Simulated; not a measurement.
# Calculated records

## ZrCdS3 (model cell, started as cubic perovskite with Zr in the octahedra): from the cell to its phonons

Symmetry: Pm-3m, No. 221, cubic system. The conventional cell has a = 4.920 Å, b = 4.920 Å, c = 4.920 Å, α = 90.00°, β = 90.00°, γ = 90.00°. Nearest to Cd lie 12 S at 3.48 Å. Zr has 6 S at 2.46 Å nearest. Nearest to S lie 2 Zr at 2.46 Å. Farther neighbours and most contacts between anions are not listed.

```yaml
method: DFT PBEsol, scalar-relativistic, plane waves, PAW; PAW set soft_1
program: unnamed code
settings_of_one_run: cutoff 420 eV, 8×8×8 k-mesh, 2×2×2 q-mesh, Methfessel-Paxton occupations, smearing width 0.2 eV, PAW set soft 1
cost: 2 runs, 2.1 min in all on 8 threads of AMD EPYC 7B13 (Zen 3), shared host (the runs of this entry)
notes: The structure was built from a prototype and need not be the compound’s stable phase. The program’s warnings: eigensolver not converged and vibrations at or below zero. With no gap, or one that is small against the smearing, the frequencies hang on the k mesh and the smearing, most of all near Kohn anomalies. The PAW files were made for PBE and serve the other functionals too. A phonon run warned that its eigensolver left some bands unconverged in a pass. The starting cell was built on a prototype and not taken from a measurement, so the phase need not exist. These are harmonic frequencies at zero temperature: anharmonic shifts, linewidths and thermal expansion are left out.
space_group_within_0p01_a: Pm-3m
volume_per_atom: 23.8 Å³
electronic_character: no gap on this mesh
highest_optical_mode_at_the_zone_centre_no_lo_to_term: 357 cm⁻¹
lowest_optical_zone_centre_mode: -136 cm⁻¹
lowest_mode_on_the_q_mesh_acoustic_modes_at_gamma_apart: -184 cm⁻¹
highest_frequency_on_the_path_or_at_a_solved_wavevector: 467 cm⁻¹
imaginary_modes_on_the_2x2x2_q_mesh: yes
```

Modes are clearly imaginary (beyond 10i cm⁻¹) at 4 of the 4 irreducible wavevectors, most at q = (0, -0.5, -0.5) (183.6i cm⁻¹), so this structure is not a minimum of the energy. The optical modes at Γ span -136 to 357 cm⁻¹ (negative means imaginary).

[Logs are printed without paths, hosts, clocks, repeated set-up lines and the standing remarks that a program may print on its own settings, such as how far it seeks lower states.]

[Hosts, paths, dates, database ids (printed as entryN), source tags and the programs' standing remarks are cut or masked in the printed files.]
